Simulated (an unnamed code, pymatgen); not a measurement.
## What cell gives these lines?

Radiation: neutrons of λ = 2.41 Å (absorption by Ir left out). One phase. Its formula is BeIrI6. Its calculated density is 6.48 g/cm³.

Calculated pattern (pymatgen): kinematic powder neutron diffraction, constant wavelength, bound coherent scattering lengths of natural elements, Lorentz factor 1/(sin² θ cos θ), nuclear scattering alone, isotropic B of 0.82 Å² (Ir), 0.64 Å² (I) and 1.26 Å² (Be). In this Laue class inequivalent planes fall at the same angle; a line is named by one strong member, which may differ between radiations. Listed are lines of intensity 1 or more between 10° and 65°.

| 2θ (°) | I |
| --- | --- |
| 24.600 | 2.1 |
| 28.055 | 68.0 |
| 39.144 | 27.2 |
| 47.220 | 4.0 |
| 47.606 | 100.0 |
| 50.437 | 14.4 |
| 57.995 | 20.5 |
| 64.303 | 91.8 |

**Task.** Index the lines, give the cell and say what the absences tell of the space group.

The lines index on hexagonal axes, where 1/d² = 4(h² + hk + k²)/(3a²) + l²/c². Least squares over the listed lines gives 4/(3a²) = 0.028187 and 1/c² = 0.003069 Å⁻².

| 2θ (°) | 1/d² obs | hkl | 1/d² calc |
| --- | --- | --- | --- |
| 24.600 | 0.03125 | 101 | 0.03126 |
| 28.055 | 0.04046 | 012 | 0.04046 |
| 39.144 | 0.07728 | 104 | 0.07729 |
| 47.220 | 0.11047 | 006 | 0.11047 |
| 47.606 | 0.11218 | 113 | 0.11218 |
| 50.437 | 0.12502 | 202 | 0.12502 |
| 57.995 | 0.16185 | 024 | 0.16185 |
| 64.303 | 0.19503 | 116 | 0.19503 |

Cell: a = 6.8777 Å, c = 18.0520 Å; volume 739.5 Å³.

All indices obey -h+k+l=3n, so the lattice is rhombohedrally centred (R). The space group sets no further condition on zones or rows. Absences alone leave R3, R-3, R32, R3m and R-3m; intensities must choose among them.

Z = ρV/(1.6605 M) = 6.48 × 739.5/(1.6605 × 962.66) = 3.00, so Z = 3.

Structure used (BeIrI6, R-3 (no. 148)):

```
site  atom       x       y       z
  3a    Ir       0       0       0
 18f     I  0.6564  0.0021  0.2489
  3b    Be     1/3     2/3     1/6
```

A made-up structure: cell and coordinates come from a PBE relaxation of a made-up starting structure.

What the underlying runs cost (BeIrI6), all on 4 threads of Arm Neoverse V2, shared host:

| program | run | level | atoms | k-mesh | cutoff | wall time |
| --- | --- | --- | --- | --- | --- | --- |
| pymatgen | neutron powder pattern | – | – | – | – | 1.2 s |
| unnamed code | cell relaxation | PBE | 8 | 5×5×5 | 420 eV | 49 s |

[Logs are printed without paths, hosts, clocks, repeated set-up lines and the standing remarks that a program may print on its own settings, such as how far it seeks lower states.]

[A formula made up here can match a known compound.]
